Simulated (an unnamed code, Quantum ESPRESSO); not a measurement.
# STM maps of graphene, 3×3 cell, one C replaced by O, part 3 of 4

Wanted: constant-height and constant-current maps of graphene, 3×3 cell, one C replaced by O.

Quantum ESPRESSO 7.5; plane-wave DFT, PBE, GBRV ultrasoft pseudopotentials; geometry and cross-check by the unnamed code with PAW datasets.

So far. Step 2 (Geometry from the unnamed code): The relaxation lowers the energy by 21 meV an atom. Step 4 (Potential by pp.x): The vacuum is flat to 0.1 meV/Å, so its level is well defined. Inside the slab the curve depends on the local part of the pseudopotentials; only the vacuum level has a meaning of its own.

## (5) Denser mesh at fixed density

An energy window needs more k-points and empty bands than the ground state, and tightly converged tails in the vacuum.

nscf.in reads:

```
&control
  prefix = 'nscf'
  outdir = './out'
  pseudo_dir = './pseudo'
  calculation = 'nscf'
/
&system
  ibrav = 0
  nat = 18
  ntyp = 2
  ecutwfc = 40
  ecutrho = 200
  occupations = 'smearing'
  smearing = 'gaussian'
  degauss = 0.01
  nbnd = 53
/
&electrons
  conv_thr = 1e-09
  mixing_beta = 0.4
  electron_maxstep = 120
  mixing_mode = 'local-TF'
  diago_full_acc = .true.
/
ATOMIC_SPECIES
  O   15.9990  o_pbe_v1.2.uspp.F.UPF
  C   12.0110  c_pbe_v1.2.uspp.F.UPF
CELL_PARAMETERS angstrom
  7.40099999999502 0.00000000000000 0.00000000000000
  -3.70049999999751 6.40945401340432 0.00000000000000
  0.00000000000000 0.00000000000000 15.00000000000000
ATOMIC_POSITIONS crystal
  O   0.222222222222 0.111111111111 0.500000000000
  C   0.223273457165 0.444678681325 0.500000000000
  C   0.223273457165 0.778594775840 0.500000000000
  C   0.554738557493 0.110059876169 0.500000000000
  C   0.554738557493 0.444678681325 0.500000000000
  C   0.555555555556 0.777777777778 0.500000000000
  C   0.888654652009 0.110059876169 0.500000000000
  C   0.888888888889 0.444444444444 0.500000000000
  C   0.888654652009 0.778594775840 0.500000000000
  C   0.105903694528 0.227429638805 0.500000000000
  C   0.110245283484 0.555122641742 0.500000000000
  C   0.105903694528 0.878474055724 0.500000000000
  C   0.454859277610 0.227429638805 0.500000000000
  C   0.445045489596 0.556757645858 0.500000000000
  C   0.445045489596 0.888287843738 0.500000000000
  C   0.778210691591 0.223088049850 0.500000000000
  C   0.778210691591 0.555122641742 0.500000000000
  C   0.776575687476 0.888287843738 0.500000000000
K_POINTS automatic
  7 7 1 0 0 0
```

Run with:

```bash
cp -r out/scf.save out/nscf.save
cp out/scf.xml out/nscf.xml
OMP_NUM_THREADS=1 mpirun -n 2 pw.x -nk 1 -in nscf.in > nscf.out
```

What it wrote:

```text
[banner, memory and clock lines left out]
Program PWSCF v.7.5 starts
[citation notice left out]

[...]
Message from routine setup:
[...]
bravais-lattice index     =            0
     lattice parameter (alat)  =      13.9859  a.u.
     unit-cell volume          =    4801.7473 (a.u.)^3
     number of atoms/cell      =           18
     number of atomic types    =            2
     number of electrons       =        74.00
     number of Kohn-Sham states=           53
     kinetic-energy cutoff     =      40.0000  Ry
     charge density cutoff     =     200.0000  Ry
     Exchange-correlation= SLA  PW   PBE  PBE
                           (   1   4   3   4   0   0   0)

[...]
PseudoPot. # 1 for O  read from file:
     ./pseudo/o_pbe_v1.2.uspp.F.UPF
     Pseudo is Ultrasoft + core correction, Zval =  6.0
     Generated by new atomic code, or converted to UPF format
     Using radial grid of  737 points,  5 beta functions with:
                l(1) =   0
                l(2) =   0
                l(3) =   1
                l(4) =   1
                l(5) =   2
     Q(r) pseudized with  8 coefficients,  rinner =    0.900   0.900   0.900
                                                       0.900   0.900

     PseudoPot. # 2 for C  read from file:
     ./pseudo/c_pbe_v1.2.uspp.F.UPF
     Pseudo is Ultrasoft + core correction, Zval =  4.0
     Generated by new atomic code, or converted to UPF format
     Using radial grid of  721 points,  4 beta functions with:
                l(1) =   0
                l(2) =   0
                l(3) =   1
                l(4) =   1
     Q(r) pseudized with  8 coefficients,  rinner =    1.100   1.100   1.100

     atomic species   valence    mass     pseudopotential
     O                 6.00    15.99900     O ( 1.00)
     C                 4.00    12.01100     C ( 1.00)

     12 Sym. Ops. (no inversion) found ( 8 have fractional translation)

[...]
number of k points=     8  Gaussian smearing, width (Ry)=  0.0100
[...]
Dense  grid:   229543 G-vectors     FFT dimensions: (  72,  72, 128)

     Smooth grid:   164035 G-vectors     FFT dimensions: (  60,  60, 120)

     The potential is recalculated from file :
     ./out/nscf.save/charge-density

     negative rho (up, down):  1.084E-03 0.000E+00
     Starting wfcs are   72 randomized atomic wfcs

     Band Structure Calculation
     Davidson diagonalization with overlap
     c_bands:  1 eigenvalues not converged

     ethr =  1.35E-12,  avg # of iterations = 68.4

     End of band structure calculation

          k = 0.0000 0.0000 0.0000 ( 20475 PWs)   bands (ev):

   -26.7063 -20.8536 -19.3335 -19.3335 -18.7315 -18.7315 -18.6105 -16.0095
   -15.0555 -15.0555 -14.6928 -13.3360 -13.3360 -12.3256 -12.0578 -12.0578
   -11.6400 -11.6400 -11.5614 -10.3226  -8.7857  -8.7857  -8.3307  -8.1925
    -7.7001  -7.7001  -7.5081  -6.7374  -6.7374  -6.3116  -6.3116  -6.2407
    -5.3359  -5.3359  -3.4599  -1.8564  -1.8410  -1.8410   0.3742   1.0684
     1.5770   2.3657   2.7305   3.0933   3.0933   3.2020   3.2020   3.3163
     3.6257   3.6257   4.6244   5.0343   5.0716

          k = 0.0000 0.1650 0.0000 ( 20489 PWs)   bands (ev):

   -26.7059 -20.8440 -19.4872 -19.4509 -18.9184 -18.5175 -18.0722 -16.3393
   -15.4292 -14.8277 -14.6464 -13.4841 -13.0881 -12.8153 -12.3758 -12.2359
   -11.3471 -11.2676 -10.6258 -10.2942  -8.9549  -8.8611  -8.3816  -8.3223
    -7.8280  -7.7767  -7.4318  -7.0504  -6.9212  -6.3971  -6.0232  -5.6419
    -5.5484  -5.4390  -3.6481  -2.6296  -1.6892  -1.0841   0.5126   0.8493
     1.6546   2.1273   2.4376   2.4677   2.8048   3.3703   3.5884   3.7373
     3.7723   4.1840   4.3334   4.6622   4.6707

[...]
the Fermi energy is    -1.2381 ev
     (compare with:    -1.2871 eV, computed in scf)

[...]
```

Read from the output:

| Item | Value |
| --- | --- |
| Fermi energy | -1.238 eV |

## (6) States from -1 to 0 eV

plot_num = 10 sums |ψ|² between emin and emax. In the Tersoff-Hamann picture the current is taken as proportional to this sum, best at low bias; filled states show at negative sample bias.

ildos0.in reads:

```
&inputpp
  prefix = 'nscf'
  outdir = './out'
  filplot = 'ildos0.dat'
  plot_num = 10
  emin = -2.2381
  emax = -1.2381
/
```

Run with:

```bash
OMP_NUM_THREADS=1 mpirun -n 2 pp.x -in ildos0.in > ildos0.out
```

What it wrote:

```text
[banner, memory and clock lines left out]
Program POST-PROC v.7.5 starts

          URL

     ./out/nscf.save/

     IMPORTANT: XC functional enforced from input :
     Exchange-correlation= PBE
                           (   1   4   3   4   0   0   0)
     Any further DFT definition will be discarded
     Please, verify this is what you really want

     negative rho (up, down):  1.084E-03 0.000E+00

     Calling punch_plot, plot_num =  10
     Writing data to file  ildos0.dat
     Message from routine chdens:
     namelist plot not found or invalid, exiting
```

Read from the output:

| Property | Result |
| --- | --- |
| corrugation, -1 to 0 eV, current set at 2.5 Å | 1.154 Å |
| decay constant κ of the states from -1 to 0 eV (the density falls as exp(−2κz)) | 1.526 Å⁻¹ |

Window -1 to 0 eV. The planar mean of the window's density by height over the top atom:

```
height over the top atom (Å)  planar mean of the window's density (e/Å³)
                        1.50                                     0.00207
                        1.70                                     0.00109
                        1.90                                      5.7e-4
                        2.10                                      3.0e-4
                        2.30                                      1.6e-4
                        2.50                                      8.2e-5
                        2.70                                      4.4e-5
                        2.90                                      2.3e-5
                        3.10                                      1.3e-5
                        3.30                                      6.8e-6
                        3.50                                      3.6e-6
                        3.70                                      1.9e-6
                        3.90                                      1.1e-6
                        4.10                                      7.9e-7
                        4.30                                      5.6e-7
                        4.50                                      3.0e-7
                        4.70                                      7.2e-8
                        4.90                                     -5.9e-8
```

Density over a1 and a2. Window -1 to 0 eV about the Fermi level; constant height, 2.5 Å over the top atom.

Values in units of 1e-4 e/Å³, 12 rows by 16 columns, each cell a mean:
```
0.8 1.6 1.9 1.4 0.7 0.4 0.8 1.5 1.5 1.1 0.8 1.1 1.6 1.4 0.7 0.4
1.5 2.3 2.0 1.0 0.3 0.7 1.6 1.9 1.2 0.6 0.8 1.6 1.9 1.2 0.4 0.5
1.6 1.8 1.1 0.3 0.3 0.9 1.3 1.0 0.3 0.2 0.8 1.3 1.1 0.4 0.2 0.8
0.9 0.7 0.4 0.3 0.5 0.7 0.8 0.8 0.7 0.7 0.7 0.7 0.5 0.3 0.4 0.7
0.4 0.5 0.6 0.5 0.5 0.8 1.3 1.8 1.6 1.0 0.6 0.5 0.6 0.6 0.5 0.4
0.4 0.6 0.6 0.4 0.4 0.9 1.6 1.7 1.1 0.5 0.3 0.5 0.6 0.5 0.2 0.2
0.4 0.5 0.4 0.2 0.2 0.5 0.7 0.5 0.2 0.2 0.4 0.5 0.4 0.2 0.1 0.2
0.6 1.0 1.1 0.8 0.5 0.4 0.4 0.6 1.0 1.1 0.8 0.4 0.3 0.2 0.2 0.3
1.4 2.1 2.1 1.5 0.9 0.9 1.3 2.0 2.1 1.5 0.8 0.5 0.5 0.5 0.5 0.7
1.7 2.2 1.8 1.2 0.9 1.2 1.9 2.2 1.6 0.8 0.4 0.5 0.7 0.5 0.4 0.8
1.1 1.3 1.0 0.9 0.9 1.1 1.2 0.9 0.4 0.2 0.3 0.5 0.4 0.2 0.2 0.5
0.6 0.9 1.0 1.0 0.9 0.7 0.4 0.4 0.6 0.7 0.6 0.6 0.7 0.6 0.4 0.3
```
Columns: a1 from 0 to 0.972; rows upwards: a2 from 0 to 0.972.

Tip height over the top atom over a1 and a2. Window -1 to 0 eV about the Fermi level; constant current, set by the mean density at 2.5 Å.

Ten even steps from '_' (1.78 Å) to '@' (2.86 Å), each cell a mean:
```
==**##%%@@@@@@@@%%##++==--==++**####%%%%####******####%%%%%%####**++----
**##%%@@@@@@@@%%##**==--==**##%%%%%%%%%%##******####%%%%%%%%%%##**==--==
##%%@@@@@@@@@@%%**==--==**##%%%%@@%%%%##**++++**##%%%%%%%%%%##**++----++
%%@@@@@@@@%%##**==::--++**##%%%%%%%%##++----==**##%%%%%%%%##**==::::==**
%%%%@@@@%%##**==....==++####%%####**==::__::==**####%%####**==::..--++##
%%%%%%##**++==::::--==++**####****++==----==++****##****++==::::--++**##
********++====--====++++****************************++++====----==++****
++++++++++++++++++++++++****######%%%%######****++++++++++++++++++++++++
====++++++**++++++++++++**##%%%%%%%%%%%%####**++++++++++****++++++==----
==++++******++++======++####%%%%%%%%%%##**++======++++******++++--::::::
==++++**++++++==----==++**##%%%%%%####**==------==++++**++++==--::....--
====++++++==--::....--++**********++==--....--====++++++==--::..____..--
====++++++++==--::::--====++++====--------==++++++++====--::..______..::
==++******##****++==------------==++++**####****++==----::::::::::::::--
**####%%%%%%%%%%##**++====++++**##%%%%%%%%%%##**++====================++
##%%%%@@@@@@@@%%%%##******##%%%%@@@@@@@@%%%%##**++++++++++++++++++++++**
%%@@@@@@@@@@@@@@%%########%%@@@@@@@@@@@@%%##**++++++++******++++++++**##
%%@@@@@@@@@@@@%%######%%%%@@@@@@@@@@%%%%##**======++++****++++====++**##
%%%%%%@@@@%%%%##******%%%%@@@@%%%%%%##++==--::--==++++++++====::::==++**
**########%%********##%%########**++--::..::--====++++++==--::....::==++
++****####%%############**++++==--------====++++++++++++++====--------==
==++**####%%%%%%%%####**++----==++++************++++**********++++==----
```
Columns: a1 from 0 to 0.972; rows upwards: a2 from 0 to 0.972.

Density of the states in the window in the ca plane at fractional y = 0.110, with atoms of O and C within 0.2 Å of it.

Ten steps, logarithmic in the rise over the least value, from '0' (0.00 Å⁻³) to '9' (0.37 Å⁻³), each cell a mean:
```
000000000000000001232132110000000000000000
000000000000000001123232100000000000000000
000000000000000001122122100000000000000000
000000000000000001121122110000000000000000
000000000000000001222122110000000000000000
000000000000000011222122210000000000000000
000000000000000001121122110000000000000000
000000000000000001122121100000000000000000
000000000000000001123232100000000000000000
000000000000000001122132110000000000000000
000000000000000011232133210000000000000000
000000000000000011232133211000000000000000
000000000000000011222122110000000000000000
000000000000000000123232100000000000000000
000000000000000110268885200010000000000000
000000000110001110379996200011000010000000
000000000000000000246463100000000000000000
000000000000000001121021110000000000000000
000000000000000011232133211000000000000000
000000000000000011232133211000000000000000
```
Columns run along c (15.0 Å), rows up along a (7.4 Å). Atoms in or near the plane, at fractional coordinates: O at (0.50, 0.22), C at (0.50, 0.55), C at (0.50, 0.89).

Shared out to the nearest atoms, the density of the states in the window (by size) has 92 % on C; its largest share on one atom is 11 % (C18), and it takes 9 of the 18 atoms to pass 80 %.

## (7) Image for the window 0 to 1 eV

ildos1.in reads:

```
&inputpp
  prefix = 'nscf'
  outdir = './out'
  filplot = 'ildos1.dat'
  plot_num = 10
  emin = -1.2381
  emax = -0.2381
/
```

Run with:

```bash
OMP_NUM_THREADS=1 mpirun -n 2 pp.x -in ildos1.in > ildos1.out
```

This step gave:

```
decay constant κ of the states from 0 to 1 eV (the density falls as exp(−2κz)) : 1.842 Å⁻¹
```

Window 0 to 1 eV. Table of planar mean of the window's density by height over the top atom:

```csv
height over the top atom (Å),planar mean of the window's density (e/Å³)
1.50,6.9e-4
1.70,3.4e-4
1.90,1.7e-4
2.10,8.3e-5
2.30,4.0e-5
2.50,1.9e-5
2.70,9.2e-6
2.90,4.4e-6
3.10,2.2e-6
3.30,1.0e-6
3.50,4.7e-7
3.70,2.2e-7
3.90,9.7e-8
4.10,6.3e-8
4.30,4.9e-8
4.50,2.9e-8
4.70,9.4e-9
4.90,-8.1e-9
```

Density over a1 and a2. Window 0 to 1 eV about the Fermi level; constant height, 2.5 Å over the top atom.

Values in units of 1e-5 e/Å³, 12 rows by 16 columns, each cell a mean:
```
1.4 1.9 2.1 1.9 1.3 0.7 1.1 2.4 2.8 1.7 1.1 1.8 2.8 2.3 1.1 0.7
2.2 1.8 2.0 2.6 2.6 2.4 2.6 2.8 1.8 0.8 1.2 2.4 3.0 2.6 2.5 2.5
1.0 0.8 2.2 3.6 3.4 2.7 2.2 1.4 0.4 0.3 1.1 2.0 2.7 3.3 3.7 2.6
0.6 1.6 2.9 2.8 1.6 1.0 1.1 1.1 1.1 1.0 0.9 0.9 1.8 2.9 2.9 1.5
1.6 2.7 2.6 1.4 0.8 1.4 2.2 2.6 2.5 1.9 1.0 0.8 1.9 2.8 2.3 1.3
2.1 2.9 2.7 2.5 2.8 2.9 2.6 2.7 3.0 2.9 2.5 2.5 2.9 2.3 1.2 1.0
1.9 2.5 3.0 3.6 3.2 1.9 1.1 2.0 3.4 3.6 2.9 2.4 1.8 0.8 0.2 0.8
1.0 1.2 2.2 2.7 1.7 0.6 0.9 2.2 2.6 1.7 1.1 1.2 1.3 1.2 1.2 1.2
0.5 0.9 1.9 2.0 1.1 1.0 1.8 2.1 1.1 0.5 1.1 2.1 2.6 2.7 2.3 1.3
1.8 2.0 2.0 1.2 0.7 1.3 2.1 2.1 1.9 2.4 2.9 2.7 2.6 2.9 3.0 2.3
2.0 1.6 1.0 0.3 0.5 1.3 1.8 2.4 3.3 3.6 2.4 1.1 1.6 3.1 3.7 2.8
0.8 1.0 1.0 1.0 0.9 0.7 0.9 2.0 3.2 2.6 1.0 0.7 2.2 3.1 2.4 1.1
```
Columns: a1 from 0 to 0.972; rows upwards: a2 from 0 to 0.972.

## (8) States from -0.4 to 0.4 eV

ildos2.in reads:

```
&inputpp
  prefix = 'nscf'
  outdir = './out'
  filplot = 'ildos2.dat'
  plot_num = 10
  emin = -1.6381
  emax = -0.8381
/
```

Run with:

```bash
OMP_NUM_THREADS=1 mpirun -n 2 pp.x -in ildos2.in > ildos2.out
```

This step gave:

| Property | Result |
| --- | --- |
| corrugation, -0.4 to 0.4 eV, current set at 2.5 Å | 1.282 Å |
| decay constant κ of the states from -0.4 to 0.4 eV (the density falls as exp(−2κz)) | 1.524 Å⁻¹ |

Window -0.4 to 0.4 eV. Table of planar mean of the window's density by height over the top atom:

| height over the top atom (Å) | planar mean of the window's density (e/Å³) |
| --- | --- |
| 1.50 | 0.00195 |
| 1.70 | 0.00103 |
| 1.90 | 5.4e-4 |
| 2.10 | 2.8e-4 |
| 2.30 | 1.5e-4 |
| 2.50 | 7.8e-5 |
| 2.70 | 4.2e-5 |
| 2.90 | 2.2e-5 |
| 3.10 | 1.2e-5 |
| 3.30 | 6.5e-6 |
| 3.50 | 3.4e-6 |
| 3.70 | 1.9e-6 |
| 3.90 | 1.1e-6 |
| 4.10 | 7.5e-7 |
| 4.30 | 5.3e-7 |
| 4.50 | 2.8e-7 |
| 4.70 | 6.9e-8 |
| 4.90 | -5.6e-8 |

Tip height over the top atom over a1 and a2. Window -0.4 to 0.4 eV about the Fermi level; constant current, set by the mean density at 2.5 Å.

Ten even steps from '0' (1.73 Å) to '9' (2.86 Å), each cell a mean:
```
467899998753345677887766677888776533
678999988643467888887766778888876434
789999986534678898876556788888765446
899999865345778888754346788887654357
899988653346778776520246778776533467
888776533456677665433456777654334567
776655444456666666666666665554445566
555555555555667778887766655555555555
445555555556678888888765555555555443
455566554456778888877654455665544323
455555544456778887765444455555432113
455555433345666665543344555543210013
445555544334455444444555554432100023
456777766543333445667776654322222233
678888887654445778888887654444444445
789999988766678899999886655555555556
899999998777789999998876555565555567
899999987778899999987655555655545567
888998876678899888765444455554444567
778788666678777765433344555544333456
567788777777665444445555555555544334
366788888776433455666666666666665433
```
Columns: a1 from 0 to 0.972; rows upwards: a2 from 0 to 0.972.

(Part 3 of 4 ends here.)

[Logs are printed without paths, hosts, clocks, repeated set-up lines and the standing remarks that a program may print on its own settings, such as how far it seeks lower states.]

[Hosts, paths, dates, database ids (printed as entryN), source tags and the programs' standing remarks are cut or masked in the printed files.]

[Maps of the electrostatic potential energy from the unnamed code leave out the sawtooth potential of an applied field or a dipole correction, so their vacuum need not be flat; planar profiles and work functions include it.]
